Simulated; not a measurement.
Records of electronic-structure calculations.

```
! title: Simulated STM of Y2CF2 MXene, 2 layers, AB
! method: plane-wave DFT, r2SCAN-D4, built-in PAW; Tersoff-Hamann images (and 1 further level or step)
! program: unnamed code
! settings of one run: cutoff 600 eV, 18×18×1 k-mesh, smearing width 0.05 eV, surface Y2CF2 MXene, 2 layers, AB, biases (-1, -1.5, -2.5, 1, 1.5, 2.5) V, heights (3, 5) Å
! cost: 4 runs, 4.5 min in all on 4 threads of Arm Neoverse V2, shared host (the runs of this entry)
! notes: The program’s warnings: xc potential rough in thin density. Spin-orbit coupling is left out. The MXene’s terminations sit over the metal atoms of its far layer; the site over carbon or nitrogen, which some compounds prefer, was not run.
! filled states, sample bias -1 V, setpoint the mean density at 3 Å: corrugation 0.12 Å, highest 2.0 Å off the nearest upper atom (F)
! filled states, sample bias -1 V, setpoint the mean density at 5 Å: corrugation 0.016 Å, highest 2.0 Å off the nearest upper atom (F)
! filled states, sample bias -1.5 V, setpoint the mean density at 3 Å: corrugation 0.099 Å, highest over Y
! filled states, sample bias -1.5 V, setpoint the mean density at 5 Å: corrugation 0.016 Å, highest over Y
! filled states, sample bias -2.5 V, setpoint the mean density at 3 Å: corrugation 0.14 Å, highest over F
! filled states, sample bias -2.5 V, setpoint the mean density at 5 Å: corrugation 0.021 Å, highest over F
! empty states, sample bias +1 V, setpoint the mean density at 3 Å: corrugation 1.7 Å, highest over Y
! empty states, sample bias +1 V, setpoint the mean density at 5 Å: corrugation 1.1 Å, highest over Y
! empty states, sample bias +1.5 V, setpoint the mean density at 3 Å: corrugation 1.1 Å, highest over Y
! empty states, sample bias +1.5 V, setpoint the mean density at 5 Å: corrugation 0.52 Å, highest over Y
CELL_PARAMETERS angstrom
3.55931 0.00000 0.00000
-1.77966 3.08246 0.00000
0.00000 0.00000 30.19726
ATOMIC_POSITIONS crystal
F 0.33333 0.66667 0.28148
Y 0.66667 0.33333 0.31976
C 0.00000 0.00000 0.36515
Y 0.33333 0.66667 0.41053
F 0.66667 0.33333 0.44868
F 0.66667 0.33333 0.55132
Y 0.00000 0.00000 0.58947
C 0.33333 0.66667 0.63485
Y 0.66667 0.33333 0.68024
F 0.00000 0.00000 0.71852
```

[Logs are printed without paths, hosts, clocks, repeated set-up lines and the standing remarks that a program may print on its own settings, such as how far it seeks lower states.]

[Hosts, paths, dates, database ids (printed as entryN), source tags and the programs' standing remarks are cut or masked in the printed files.]
